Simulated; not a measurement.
# Sb monolayer: optical mode 1 Eg against strain, fitted and tested on a withheld row

System: Sb monolayer, 2 Sb in the cell. From the study “Sb monolayer: modes against biaxial strain in the plane of the sheet”.

Method: DFT PBE, scalar-relativistic, plane waves, PAW; PAW set soft_1. Settings shared by all rows: cutoff 420 eV, 9×9×1 k-mesh. These are harmonic frequencies at zero temperature: anharmonic shifts, linewidths and thermal expansion are left out. Spin-orbit coupling is left out, which can matter for the heavy elements here. The starting cell was built on a prototype and not taken from a measurement. Only the zone centre was solved, so an instability at another wavevector cannot show here. In a sheet the LO-TO splitting vanishes at the zone centre, so no such term is missing here.

Optical modes are counted from below at rest and tracked from member to member by their patterns, and modes that stay within 0.3 cm⁻¹ of each other stand once; labels, where given, are those at rest; the cell is clamped and the atoms are relaxed.

The table, with one value held back:

| strain (%) | optical mode 1 Eg (cm⁻¹) |
| --- | --- |
| -3 | 163.29 |
| -2 | 161.99 |
| -1 | ? |
| 0 | 158.94 |
| 1 | 157.21 |
| 2 | 155.33 |
| 3 | 153.31 |
| 4 | 151.15 |
| 5 | 148.85 |

Q: What optical mode 1 Eg should the row at strain = -1 % hold? Fit a suitable law to the other rows.

**Law.** A mode that keeps its pattern shifts smoothly with strain, linearly at first; a cubic holds the slope and its change. In symbols, ω = c0 + c1 x + c2 x² + c3 x³, x in %, with optical mode 1 Eg in cm⁻¹.

**Fit.** Least squares on 8 rows gives c0 = 158.944, c1 = -1.6648, c2 = -0.071487 and c3 = 1.3908e-4.

| strain (%) | computed | fit | computed − fit |
| --- | --- | --- | --- |
| -3 | 163.29 | 163.291 | -0.001 |
| -2 | 161.99 | 161.987 | 0.003 |
| 0 | 158.94 | 158.944 | -0.004 |
| 1 | 157.21 | 157.208 | 0.002 |
| 2 | 155.33 | 155.330 | 0.000 |
| 3 | 153.31 | 153.310 | 0.000 |
| 4 | 151.15 | 151.150 | 0.000 |
| 5 | 148.85 | 148.850 | 0.000 |

At zero strain the mode shifts by -1.66 cm⁻¹, or -1.05 %, for each percent of strain.

**Prediction.** At strain = -1 % the law predicts 160.537 cm⁻¹. The computed value is 160.54 cm⁻¹, within one unit of its last digit of the prediction. The row lies between fitted rows, so this is an interpolation. The miss is of the size of the rounding of the printed values.

Measured cost of this study's runs, whether or not they are used above (PBE, Sb, 2 atoms, k-mesh 9×9×1, cutoff 420 eV), all on 4 threads of Arm Neoverse V1, shared host:

| run | runs | wall time |
| --- | --- | --- |
| cell relaxation | 2 | 7.7 to 8.2 s each |
| DFPT phonons | 9 | 23 to 30 s each |
| relaxation of atoms | 8 | 6.6 to 8.4 s each |

[Hosts, paths, dates, database ids (printed as entryN), source tags and the programs' standing remarks are cut or masked in the printed files.]
